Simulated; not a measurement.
# Al5InSb5As (zincblende [001] superlattice): band gap by G0W0 on PBEsol

Wanted: the gap of Al5InSb5As (zincblende [001] superlattice) with a many-body correction, and the time that it takes.

Calculated with an electronic-structure code; PBEsol, then G0W0 on it, plane waves, PAW.

## Step 1: Set-up

The cell holds 12 atoms: 1 In, 1 As, 5 Al and 5 Sb. Cell: a = 4.352 Å, b = 4.340 Å, c = 18.379 Å, α = 90.0°, β = 90.0°, γ = 90.0°. It derives from InAs. Regions: InAs, 2 atoms (1 In and 1 As); AlSb, 10 atoms (5 Al and 5 Sb). The structure's axis is c.

The structure was relaxed with PBEsol. The runs that relaxed it are not among those shown. Spin-orbit coupling is left out unless a step names it.

The logs state that the PAW files were generated under PBE.

## Step 2: The PBEsol band structure

Levels along a band path and on the mesh show where this functional puts the band edges.

This step: DFT, PBEsol, plane waves, PAW; PAW set soft_1.

input.yaml reads:

```yaml
crystal:
  lattice:
    - [4.352056183, 0.0, 0.0]
    - [0.0, 4.3397031187, 0.0]
    - [0.0, 0.0, 18.3785229519]
  atoms:
    - { symbol: In, position: [0.0, 0.0, 0.0503056873] }
    - { symbol: As, position: [0.5, 0.0, 0.1330910919] }
    - { symbol: Al, position: [0.5, 0.5, 0.203029881] }
    - { symbol: Sb, position: [0.0, 0.5, 0.2861740372] }
    - { symbol: Al, position: [0.0, 0.0, 0.369987771] }
    - { symbol: Sb, position: [0.5, 0.0, 0.4536652092] }
    - { symbol: Al, position: [0.5, 0.5, 0.5376318396] }
    - { symbol: Sb, position: [0.0, 0.5, 0.6212520614] }
    - { symbol: Al, position: [0.0, 0.0, 0.7052710812] }
    - { symbol: Sb, position: [0.5, 0.0, 0.7889160598] }
    - { symbol: Al, position: [0.5, 0.5, 0.8730585887] }
    - { symbol: Sb, position: [0.0, 0.5, 0.9556344932] }
kpoints:
  mp_grid: { grid: [6, 6, 2] }
  band_path:
    path:
      - [[0.0, 0.0, 0.0], [0.5, 0.0, 0.0], [0.5, 0.5, 0.0], [0.0, 0.5, 0.0], [0.0, 0.0, 0.0], [0.0, 0.0, 0.5], [0.5, 0.0, 0.5], [0.5, 0.5, 0.5], [0.0, 0.5, 0.5], [0.0, 0.0, 0.5]]
      - [[0.5, 0.0, 0.0], [0.5, 0.0, 0.5]]
      - [[0.0, 0.5, 0.0], [0.0, 0.5, 0.5]]
      - [[0.5, 0.5, 0.0], [0.5, 0.5, 0.5]]
    npoints: 10
hamiltonian:
  xc: pbesol
  pseudopotentials: { kind: paw, paw: { folder: soft_1 }, xc_functional: pbe }
scf:
  occupations: { method: fermi_dirac, width: 0.02 }
  n_extra_bands: 8
output:
  eigenvalues: true
  write_density: true
  write_potential: true
  elf: true
  volumetric_format: npy
```

Started as:

```console
$ dft run input.yaml --threads 3 --pin off --max-ram 92160MiB --backend cuda --events-out ev --progress --plain --runs-dir out --devices 1 --max-vram 13GiB
```

Numbers of over 12 decimals in the logs are rounded to 6 here.

Log:

```text
scf.n_extra_bands = 8 over 59 filled bands (N_el = 118.0): the run solves 67 bands
GPUs: using 1 of 1 available (devices: 1).
Engine: dft, x86_64-unknown-linux-gnu
Pseudopotentials: kind: paw
Pseudopotential: In, paw, valence charge 13, recommended cutoff 420 eV (normal), soft_1/In.paw
Pseudopotential: As, paw, valence charge 15, recommended cutoff 420 eV (normal), soft_1/As.paw
Pseudopotential: Al, paw, valence charge 3, recommended cutoff 420 eV (normal), soft_1/Al.paw
Pseudopotential: Sb, paw, valence charge 15, recommended cutoff 420 eV (normal), soft_1/Sb.paw
Functional definition: PBEsol
  exchange = pbesol_x
  correlation = pbesol_c
device memory: the entry about to start is reckoned to put 6.2 GiB on a device that reports 51.8 GiB free (of which the cap on the GPU budget leaves the run 13.0 GiB)
GPU FFT provider: cuFFT
GPU libraries: cuBLAS 13.8.2, cuFFT 12.4.0, cuSOLVER 12.3.4
Crystal: 12 atoms, lattice volume = 347.108 Å³
Basis set: ecut = 420 eV, 6789 PW (Γ)
Bands: 67, of which v1, the nominal top of the filled ones, is band 59 counted from 1 (58 counted from 0)
Symmetry: 4 space group operations
Space group: Pmm2 (ITA 25), of the structure as read, at distance tolerance 7.0e-5 Å
k-points: 32 of 72
Non-local potential: In, projectors of the file, l = 0: 2, l = 1: 2, l = 2: 2, l = 3: 1
Non-local potential: As, projectors of the file, l = 0: 2, l = 1: 2, l = 2: 3, l = 3: 1
Non-local potential: Al, projectors of the file, l = 0: 2, l = 1: 2, l = 2: 1
Non-local potential: Sb, projectors of the file, l = 0: 2, l = 1: 2, l = 2: 2, l = 3: 1
PAW form: soft (Blöchl's): semilocal exchange-correlation on the pseudo side does not see the compensation charge
PAW frozen core: In, regenerated for the run's functional, and the local potential with it (the file was generated under x = pbe(κ = 0.804, μ = 0.219515), c = pbe(β = 0.066725))
PAW frozen core: As, regenerated for the run's functional, and the local potential with it (the file was generated under x = pbe(κ = 0.804, μ = 0.219515), c = pbe(β = 0.066725))
PAW frozen core: Al, regenerated for the run's functional, and the local potential with it (the file was generated under x = pbe(κ = 0.804, μ = 0.219515), c = pbe(β = 0.066725))
PAW frozen core: Sb, regenerated for the run's functional, and the local potential with it (the file was generated under x = pbe(κ = 0.804, μ = 0.219515), c = pbe(β = 0.066725))
PAW one-centre angular grid: In, 590 points (default); XC on 64 Gauss nodes
PAW one-centre angular grid: As, 590 points (default); XC on 64 Gauss nodes
PAW one-centre angular grid: Al, 110 points (default); XC on 64 Gauss nodes
PAW one-centre angular grid: Sb, 590 points (default); XC on 64 Gauss nodes
Initial density: superposition of atomic densities (chi_scale 0.1, normalization cell, long waves kept (reshape's long-wave potential 0.26 eV rms))
Initial wavefunctions: pseudopotential atomic-orbital guess
GPU buffer pool allocated for 112500 grid points (all kernels)
GPU transforms: local potential and band sums: pruned to the plane-wave sphere, on 30×30×125
Functional: x = pbesol(κ = 0.804, μ = 0.123457), c = pbesol(β = 0.046)
SCF iter   1: F=—  HF=-45004.303871 eV  |F-HF|=—  |Δ(HF+E_count)|=         —  Δρ=2.78e-2  dr2=3.32e0  ethr=3.10e-3  ⟨swp⟩=7.8  Hψ=8992  notcnv=0
preconditioner: auto → Resta (q_TF=auto, 2.279 Å⁻¹)  ε∞=4.1  [insulator: Δε(μ)=1.037 eV  Ē_g=8.637 eV  σ=0.020 eV  W_gap=1.00  n_scr=76 (ndim 8)  ℏωp=15.2 eV  f_vac=0.000  D(μ)=0.00/eV (n_scr^D=0)  ε∞_Penn≈4.1]
SCF iter   2: F=—  HF=-45003.876670 eV  |F-HF|=—  |Δ(HF+E_count)|=   4.27e-1  Δρ=1.66e-2  dr2=9.86e-1  ethr=2.81e-3  ⟨swp⟩=2.5  Hψ=2707  notcnv=0  defer=65
SCF iter   3: F=—  HF=-45003.712059 eV  |F-HF|=—  |Δ(HF+E_count)|=   1.65e-1  Δρ=4.08e-3  dr2=4.64e-1  ethr=8.35e-4  ⟨swp⟩=3.0  Hψ=2927  notcnv=0  defer=82
SCF iter   4: F=—  HF=-45003.663666 eV  |F-HF|=—  |Δ(HF+E_count)|=   4.84e-2  Δρ=1.15e-3  dr2=7.99e-3  ethr=3.93e-4  ⟨swp⟩=3.0  Hψ=2891  notcnv=0  defer=83
SCF iter   5: F=—  HF=-45003.668575 eV  |F-HF|=—  |Δ(HF+E_count)|=   4.91e-3  Δρ=4.03e-4  dr2=9.30e-4  ethr=6.77e-6  ⟨swp⟩=2.1  Hψ=4227  notcnv=0  defer=83
SCF iter   6: F=—  HF=-45003.669354 eV  |F-HF|=—  |Δ(HF+E_count)|=   7.79e-4  Δρ=1.17e-4  dr2=1.38e-4  ethr=7.88e-7  ⟨swp⟩=2.1  Hψ=3972  notcnv=0  defer=81
SCF iter   7: F=—  HF=-45003.669090 eV  |F-HF|=—  |Δ(HF+E_count)|=   2.64e-4  Δρ=5.02e-5  dr2=1.04e-5  ethr=1.17e-7  ⟨swp⟩=2.0  Hψ=3951  notcnv=0  defer=81
SCF iter   8: F=—  HF=-45003.669589 eV  |F-HF|=—  |Δ(HF+E_count)|=   4.98e-4  Δρ=1.35e-5  dr2=1.47e-6  ethr=8.79e-9  ⟨swp⟩=2.0  Hψ=3993  notcnv=0  defer=81
SCF iter   9: F=—  HF=-45003.669589 eV  |F-HF|=—  |Δ(HF+E_count)|=   6.30e-7  Δρ=4.16e-6  dr2=3.87e-7  ethr=1.25e-9  ⟨swp⟩=2.0  Hψ=2664  notcnv=0  defer=81
SCF iter  10: F=-45003.669589 eV  HF=-45003.669589 eV  |F-HF|=2.78e-9  |Δ(HF+E_count)|=   1.98e-8  Δρ=1.73e-6  dr2=3.97e-8  ethr=8.47e-11  ⟨swp⟩=10.2  Hψ=7007  notcnv=0
SCF 1 converged in 10 iterations: F = -45003.669589 eV  dr2 = 3.97e-8
  greatest PAW one-centre occupation: 0.999 electrons in one spin orbital (limit 2), on the As atom at site 1 (counted from 0), in its partial waves of l = 2
device memory: the entry about to start is reckoned to put 5.2 GiB on a device that reports 56.0 GiB free (of which the cap on the GPU budget leaves the run 13.0 GiB)
NSCF: frozen V_eff on 124 k-points
SCF converged after 10 iterations
Free energy (F): -45003.669589 eV
Harris-Foulkes:  -45003.669589 eV  (|F-HF|=2.78e-9)
Internal energy: -45003.669589 eV  (E = F + TS)
E sigma→0 (E₀):  -45003.669589 eV
Fermi energy:    6.854308 eV
--- Per-component energies (eV) ---
  E_band       = -1362.529052
  E_kinetic    = 1247.101757
  E_local      = -14324.810794  (includes V_loc(G=0)·N_el)
  E_nonlocal   = 1953.956341
  E_hartree    = 6370.325016
  E_xc         = -881.988009
  E_vxc        = -754.974205  (∫ρ·V_xc dr)
  E_paw        = -30748.695290  (= ΣΔE_a)
  E_vpaw       = -2224.457328  (= ΣTr[D̂ρ^β])
  E_aug_tail   = 0.000773  (compensation charges beyond the density's cutoff)
  E_ewald      = -8622.516690
  E_core_change = 2.957304  (= ΣΔE_core)
  E_smearing   = -0.000000  (= −TS)
  E_closure    = 0.000000  (closes the sum)
  Σ components = -45003.669589   (vs F -45003.669589, Δ=0.00e0)
--- Band table (eV; the first three rows and the last of 32) ---
  k-point 0: bands = [... 55 lower, 5.7495, 6.2845, 6.3492, 6.4488, 7.2687, 7.5744, 7.6603, 7.7761, ... 4 higher]
  k-point 1: bands = [... 55 lower, 6.0262, 6.0425, 6.1088, 6.2987, 7.4118, 7.5364, 7.8667, 7.9724, ... 4 higher]
  k-point 2: bands = [... 55 lower, 5.6201, 5.7194, 5.8184, 6.2644, 7.7507, 8.0605, 8.1895, 8.3857, ... 4 higher]
  k-point 31: bands = [... 55 lower, 3.9773, 3.9858, 4.0172, 4.0790, 7.9453, 7.9590, 7.9645, 8.0550, ... 4 higher]
```

Wall time 15 s (1 × NVIDIA H100 80GB HBM3 (shared by 6 runs) with 3 threads of AMD EPYC 7R13 (Zen 3), shared host); peak memory 1.3 GiB; 22 s of CPU time.

Numbers from this step:

```
filled bands         : 59
gap                  : 0.8199 eV
valence top at       : Γ
conduction bottom at : Γ
least direct gap     : 0.8199 eV
```

Over mesh and path the gap is 0.820 eV, direct, at k = Γ.

Electronic bands along the path, in eV, zero at the top of the highest nominally filled band:

```csv
point,band 56,band 57,band 58,band 59,band 60,band 61,band 62,band 63
Γ,-0.70,-0.16,-0.10,0.00,0.82,1.13,1.21,1.33
halfway,-0.78,-0.71,-0.61,-0.16,1.18,1.66,1.68,1.90
X,-1.02,-0.99,-0.98,-0.41,1.16,1.67,1.70,1.79
halfway,-1.72,-1.68,-1.68,-1.59,1.94,1.99,2.00,2.11
S,-2.32,-2.32,-2.24,-2.23,1.04,1.15,1.21,1.52
halfway,-1.74,-1.69,-1.68,-1.65,1.76,2.04,2.04,2.07
Y,-1.04,-1.02,-1.01,-0.98,1.19,1.66,1.69,1.82
halfway,-0.80,-0.79,-0.69,-0.31,1.29,1.58,1.76,1.93
Γ,-0.70,-0.16,-0.10,0.00,0.82,1.13,1.21,1.33
halfway,-0.56,-0.45,-0.17,-0.06,0.92,1.11,1.31,1.38
Z,-0.42,-0.41,-0.34,-0.15,0.96,1.09,1.42,1.52
halfway,-0.83,-0.78,-0.50,-0.20,1.20,1.68,1.89,1.90
U,-0.99,-0.98,-0.97,-0.41,0.91,1.19,1.89,2.31
halfway,-1.88,-1.69,-1.68,-1.67,1.69,1.83,1.83,1.92
R,-2.47,-2.46,-2.43,-2.37,1.50,1.51,1.52,1.61
halfway,-1.88,-1.85,-1.68,-1.67,1.61,1.76,1.91,1.93
T,-1.01,-1.00,-0.98,-0.97,0.83,1.28,2.11,2.28
halfway,-0.81,-0.77,-0.50,-0.44,1.35,1.65,1.76,1.92
Z,-0.42,-0.41,-0.34,-0.15,0.96,1.09,1.42,1.52
jump to X,-1.02,-0.99,-0.98,-0.41,1.16,1.67,1.70,1.79
halfway,-1.02,-0.99,-0.98,-0.41,1.03,1.35,1.81,2.13
U,-0.99,-0.98,-0.97,-0.41,0.91,1.19,1.89,2.31
jump to Y,-1.04,-1.02,-1.01,-0.98,1.19,1.66,1.69,1.82
halfway,-1.04,-1.03,-1.01,-0.97,0.98,1.41,1.91,2.08
T,-1.01,-1.00,-0.98,-0.97,0.83,1.28,2.11,2.28
jump to S,-2.32,-2.32,-2.24,-2.23,1.04,1.15,1.21,1.52
```

ELF in the ca plane at fractional y = 0.000, with atoms of In and As and Al and Sb within 0.2 Å of it. It is the smooth field of the valence electrons, not physical close to the nuclei.

Ten even steps from '0' (0.06 × 1e-1) to '9' (8.89 × 1e-1), each cell a mean:
```
20012221000024411266410000124301376310000022
22223553100012325998642100013336997542000012
22347776420001247985445310001258975454200001
12477546641000136742135520000147631135410000
01575114762000025520014530000036410025520000
02576225751000026530024530000036520025520000
12468766630000137863345410000148853345310000
22235765310001347997554200012348986553100012
21112442000013312698531000024313797521000012
20002210000024414145210000124314154200000122
```
Columns run along c (18.4 Å), rows up along a (4.4 Å). Atoms in or near the plane, at fractional coordinates: In at (0.05, 0.00), As at (0.13, 0.50), Al at (0.37, 0.00), Sb at (0.45, 0.50), Al at (0.71, 0.00), Sb at (0.79, 0.50).

Valence density in the ca plane at fractional y = 0.000, with atoms of In and As and Al and Sb within 0.2 Å of it. It is the smooth field of the valence electrons, not physical close to the nuclei.

Values in e/Å³, 6 rows by 16 columns, each cell a mean:
```
 3  2  0  0  0  0  0  0  0  0  0  0  0  0  0  0
 0  0  0  0  0  0  0  1  0  0  0  0  1  0  0  0
 0  3 11  0  0  0  1  7  0  0  0  0  7  2  0  0
 0  2  6  0  0  0  1  5  0  0  0  0  5  1  0  0
 1  1  0  0  0  0  0  0  0  0  0  0  0  0  0  0
 4  3  0  0  0  0  0  0  0  0  0  0  0  0  0  0
```
Columns run along c (18.4 Å), rows up along a (4.4 Å). Atoms in or near the plane, at fractional coordinates: In at (0.05, 0.00), As at (0.13, 0.50), Al at (0.37, 0.00), Sb at (0.45, 0.50), Al at (0.71, 0.00), Sb at (0.79, 0.50).

[end of part 1 of 2]

[Paths, hosts, dates, memory and timing lines, banners, echoed tables and standing remarks are left out of the program output.]

[Logs are printed without paths, hosts, clocks, repeated set-up lines and the standing remarks that a program may print on its own settings, such as how far it seeks lower states.]

[Runs of the session that timed out or met a known fault of the program may be left out.]

[Cells called generated may have been cut or substituted from an entry of the Crystallography Open Database or the Materials Project.]

[Hosts, paths, dates, database ids (printed as entryN), source tags and the programs' standing remarks are cut or masked in the printed files.]

[Where an RPA ε∞ is given, it is that of the G0W0 mesh and is not shown converged in it. Names of k-points follow the symmetry that the program found, which can be lower than the space group named. Band edges on a path are those of the sampled points; other points can move an edge, and change direct to indirect where valleys lie close.]

[Hybrid gaps are those of their k-mesh and are not shown converged in it.]
